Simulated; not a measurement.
# Phonon-limited resistivity of LaAg (Pm-3m), part 2 of 4

How good a conductor is LaAg (Pm-3m) when only phonons scatter, and how much computing does the answer need?

DFT PBEsol, scalar-relativistic, plane waves, PAW.

So far. Step 2 (Relaxing cell and atoms): The largest force is now zero by symmetry and the largest stress component 0.0010 GPa, small enough for phonons. The relaxed cell has a = 3.750 Å (conventional setting).

## (3) Phonons: q 2×2×2, k 4×4×4

Before any scattering is computed, the phonons show whether the structure is a minimum.

The input, input.yaml:

```yaml
crystal:
  lattice:
    - [3.7499089533, 0.0, 0.0]
    - [0.0, 3.7499089533, 0.0]
    - [0.0, 0.0, 3.7499089533]
  atoms:
    - { symbol: La, position: [0.5, 0.5, 0.5] }
    - { symbol: Ag, position: [0.0, 0.0, 0.0] }
kpoints:
  mp_grid: { grid: [4, 4, 4] }
hamiltonian:
  xc: pbesol
scf:
  occupations: { method: methfessel_paxton, width: 0.2 }
output:
  eigenvalues: true
phonons:
  method: dfpt
  qmesh: [2, 2, 2]
  temperatures: { t_max: 1000, t_step: 50 }
  qpath:
    path:
      - [[0.0, 0.0, 0.0], [0.0, 0.5, 0.0], [0.5, 0.5, 0.0], [0.0, 0.0, 0.0], [0.5, 0.5, 0.5], [0.0, 0.5, 0.0]]
      - [[0.5, 0.5, 0.5], [0.5, 0.5, 0.0]]
    npoints: 10
```

Started as:

```console
$ dft run input.yaml --threads 4 --pin off --max-ram 10240MiB --backend cpu --events-out ev --progress --plain --runs-dir out
```

Numbers of over 12 decimals in the logs are rounded to 6 here.

The program printed:

```text
[...]
Crystal: 2 atoms, lattice volume = 52.731 Å³
Basis set: ecut = 420 eV, 1021 PW (Γ), exchange–correlation on 54×54×54 points (8 copies of the dense FFT grid, shifted against one another)
Bands: 19, of which v1, the nominal top of the filled ones, is band 15 counted from 1 (14 counted from 0)
Symmetry: 48 space group operations
k-points: 10 of 64
[...]
SCF iter   1: F=—  HF=-13684.039967 eV  |F-HF|=—  |Δ(HF+E_count)|=         —  Δρ=6.47e-3  dr2=2.27e-2  ethr=1.77e-3  ⟨swp⟩=2.8  Hψ=641  notcnv=0
[...]
SCF iter   8: F=-13684.034140 eV  HF=-13684.034140 eV  |F-HF|=1.09e-11  |Δ(HF+E_count)|=  5.46e-11  S|Δr|=    0.00e0  Δρ=1.68e-7  dr2=8.63e-12  ethr=1.00e-12  ⟨swp⟩=5.9  Hψ=1041  notcnv=0
SCF 1 converged in 8 iterations: F = -13684.034140 eV  dr2 = 8.63e-12
[...]
SCF iter   1: F=—  HF=-13684.034156 eV  |F-HF|=—  |Δ(HF+E_count)|=         —  Δρ=3.74e-7  dr2=5.33e-11  ethr=1.60e-8  ⟨swp⟩=4.2  Hψ=1402  notcnv=0
eigensolver tolerance schedule: the retry pair's looser diagonalisation over-reported the residual by 89797.38 of it (diagonalisation noise at 0.86 of the residual, at the tolerance the schedule requests for it); recorded, not acted on — ethr = c·dr2/N_el stays at c = 1.0e-1
[...]
SCF iter   2: F=—  HF=-13684.034140 eV  |F-HF|=—  |Δ(HF+E_count)|=   1.51e-5  S|Δr|=    0.00e0  Δρ=1.32e-7  dr2=7.58e-12  ethr=1.00e-12  ⟨swp⟩=3.1  Hψ=850  notcnv=0
SCF iter   3: F=-13684.034140 eV  HF=-13684.034140 eV  |F-HF|=1.82e-12  |Δ(HF+E_count)|=  3.64e-12  S|Δr|=    0.00e0  Δρ=8.08e-8  dr2=2.62e-12  ethr=1.00e-12  ⟨swp⟩=1.0  Hψ=420  notcnv=0
SCF 2 converged in 3 iterations: F = -13684.034140 eV  dr2 = 2.62e-12
phonons: the bands overlap, so this run is a metal and interpolates without the dipole-dipole term. If the crystal is really an insulator or semiconductor, its LO-TO splitting is missing
NSCF: frozen V_eff on 10 k-points
WARN: eigensolver did not converge in 4 slots of this pass, the one above among them; of largest residual over every band (k=3): 1 band(s) unlocked (lowest unlocked band 18, counted from 0; max residual 2.01e-4 eV among the unlocked bands, 2.01e-4 eV over every band); of lowest unlocked band (k=0): band 18
[...]
DFPT response loops at q = (0, 0, 0) (fractional): preconditioner auto → Kerker (q_TF=auto, 2.484 Å⁻¹) (partly filled bands, converged f_vac=0.000); β = 1.00, the filter's whole step (`scf.mixing.beta` (0.50) is not read by the response loops under this deck's `scf.mixing.preconditioner`; to damp them name `kerker` or `kerker_dos`, under which they read `scf.mixing.beta`, and type it under 1.00, their step now; both keys bind the ground state too); Broyden in place of MSR1
[...]
SCF converged after 8 iterations
Stability not checked: this state was not tested for a lower state beside it, because cold or Methfessel-Paxton smearing, or corrected tetrahedra, fill the levels in a way that the test cannot read (fill_not_monotonic; see scf.lower_state_search)
Free energy (F): -13684.034140 eV
[...]
Internal energy: -13684.028291 eV  (E = F + TS)
E sigma→0 (E₀):  -13684.032678 eV
Entropy (-TS):   -0.005849 eV (-2.925 meV/atom)
Fermi energy:    13.397666 eV
[...]
--- Band table (eV; the first three rows and the last of 10) ---
  k-point 0: bands = [... 11 lower, 8.7742, 8.7742, 8.7742, 13.6666, 13.6666, 15.0672, 15.0672, 15.0672]
  k-point 1: bands = [... 11 lower, 8.7655, 8.8013, 9.1506, 13.5086, 13.7682, 14.8203, 15.0348, 15.0348]
  k-point 2: bands = [... 11 lower, 8.7960, 8.8287, 11.1976, 11.7277, 13.3343, 14.8689, 14.8689, 15.0417]
  k-point 9: bands = [... 11 lower, 9.1848, 9.1848, 11.7111, 11.7111, 11.7111, 13.5533, 15.1187, 15.1187]
--- Phonons (Γ-DFPT): 2 representative perturbations + reference (Σ response iterations 6) ---
  ASR residual: 1.479e-4 → 0.000e0 eV/Å²; symmetrization residual: 3.762e-7 eV/Å²
  ASR residual per site (eV/Å²): 4.54e-5 1.48e-4
  Γ frequencies (cm⁻¹): 0.00 0.00 0.00 108.56 108.56 108.56
--- Phonons (arbitrary-q DFPT): 4 irreducible q on the 2×2×2 mesh ---
  q = [0.0000, 0.0000, 0.0000] (star 1, of the zone-centre solve; hermiticity 2.86e-7, symmetrization 8.86e-12): -0.00 -0.00 0.00 108.56 108.56 108.56
  q = [0.0000, 0.0000, -0.5000] (star 3, 4 solved perturbations in 90 linear systems a pass and spin channel, the states on 27 of 64 k-point pairs; hermiticity 2.74e-14, symmetrization 7.79e-12): 79.08 83.15 83.15 83.67 83.67 110.09
[...]
sum rule: each row above includes the acoustic sum rule's correction from the zone centre's row sums; it moved no ω² by more than (0.61 cm⁻¹)²
  mesh force constants: q→R imaginary residual 2.10e-17; ASR residual 1.479e-4 → 0.000e0 eV/Å²; symmetrization residual 1.332e-15 eV/Å²
  interpolated dispersion: 62 rows × 6 modes
  density of states and harmonic sums: on the 18×18×18 q-mesh, interpolated from the force constants of a 2×2×2 supercell (no non-analytic term)
  largest difference from the sums on the solved wave vectors: F 7.43e-2 eV, S 1.07e-4 and C_V 3.23e-5 eV/K
  zero-point energy: 0.029667 eV/cell   skipped modes (ω ≤ 0): 3   left out of the sums: 8.57e-5 of the cell's modes: C_V's classical limit lies that fraction below 3 k_B per atom; for a crystal, a wire or a layer, F and S can be off by more, and a phonons.interpolated_qmesh denser along its periods is the remedy for the sampling
```

Wall time 9 s (4 threads of Arm Neoverse V2, shared host); peak memory 0.66 GiB; 31 s of CPU time.

In the SCF lines HF is the Harris–Foulkes energy and dr2 the Hartree energy of the density residual, in eV; the loop may stop once dr2 is under the threshold and the program's other checks hold. Hψ counts applications of the Hamiltonian.

Numbers from this step:

```yaml
zero_point_energy: 0.02967 eV/cell
share_of_imaginary_modes_in_the_plain_interpolation_between_solved_wavevectors: 0
highest_frequency_solved_or_plainly_interpolated: 121.3 cm⁻¹
debye_temperature_second_moment: 157 K
```

Solved on the 2×2×2 mesh alone; all other wavevectors are interpolated. Phonon branches along the path, in cm⁻¹:

| point | branch 1 | branch 2 | branch 3 | branch 4 | branch 5 | branch 6 |
| --- | --- | --- | --- | --- | --- | --- |
| Γ | 0 | 0 | 0 | 109 | 109 | 109 |
| halfway | 48 | 48 | 57 | 103 | 103 | 109 |
| X | 79 | 83 | 83 | 84 | 84 | 110 |
| halfway | 48 | 57 | 74 | 82 | 109 | 118 |
| M | 23 | 23 | 62 | 80 | 121 | 121 |
| halfway | 34 | 57 | 78 | 93 | 96 | 117 |
| Γ | 0 | 0 | 0 | 109 | 109 | 109 |
| halfway | 51 | 51 | 66 | 99 | 108 | 108 |
| R | 69 | 69 | 69 | 101 | 101 | 101 |
| halfway | 42 | 55 | 76 | 89 | 106 | 116 |
| X | 79 | 83 | 83 | 84 | 84 | 110 |
| jump to R | 69 | 69 | 69 | 101 | 101 | 101 |
| halfway | 47 | 47 | 75 | 84 | 114 | 114 |
| M | 23 | 23 | 62 | 80 | 121 | 121 |

The phonon branches as a text plot (rows in cm⁻¹):

```
    119 |          ***********                       *        ***
    114 |         * *         **                   ** ***    *
    109 |*********        *     *********  **    ***     * **
    104 |   *      *       **  **        *****  *** **    *
     99 |    **   *           **    *   *    *****    *   *
     94 |                    **      **           **   *   *
     88 |      * *         **          *            **  *   *
     83 |       *****    **                           ****   *
     78 |      ** ** ****    *         *             **  *    ***
     73 |     *  **           *                   ***  **  ****
     68 |           **     **        ** *    *****    *   *    *
     63 |    **   **  *******               **   *     *        *
     58 |   **            *  * *         ****    **  *     *
     53 |          *                    ****      *** *     *
     48 |   *       *         *     *                        *
     43 |           *    *             *           ***
     38 |  *         *         **    **
     33 |            **   *****                               *
     28 |  *          * **     **  **                          *
     23 | *            **        *                              *
     18 | *                     *
     13 |*                       * *
      8 |*                       *
      3 |                         *
         Γ      X      M          Γ            R        X|R     M
```

Lowest modes at the softest wavevector of the mesh. The modes at q = (0.000, 0.500, 0.500) (shares of kinetic energy by element, %):

| mode | frequency (cm⁻¹) | La % | Ag % |
| --- | --- | --- | --- |
| 1 | 23.3 | 29 | 71 |
| 2 | 23.3 | 29 | 71 |
| 3 | 62.4 | 100 | 0 |
| 4 | 79.9 | 0 | 100 |
| 5 | 121.3 | 71 | 29 |
| 6 | 121.3 | 71 | 29 |

Displacements in mode 2 (23.3 cm⁻¹), the largest set to 1, in the home cell:
```
La1 0.00 0.57 0.15
Ag2 0.00 0.26 1.00
```

Displacements in mode 6 (121.3 cm⁻¹), the largest set to 1, in the home cell:
```
La1  0.00 -1.00 -0.57
Ag2  0.00  0.41  0.73
```

Among the solved wavevectors the lowest mode, translations apart, is 23.3 cm⁻¹, so these are real on this k mesh.

(Part 2 of 4 ends here.)

[Logs are printed without paths, hosts, clocks, repeated set-up lines and the standing remarks that a program may print on its own settings, such as how far it seeks lower states.]

[Hosts, paths, dates, database ids (printed as entryN), source tags and the programs' standing remarks are cut or masked in the printed files.]
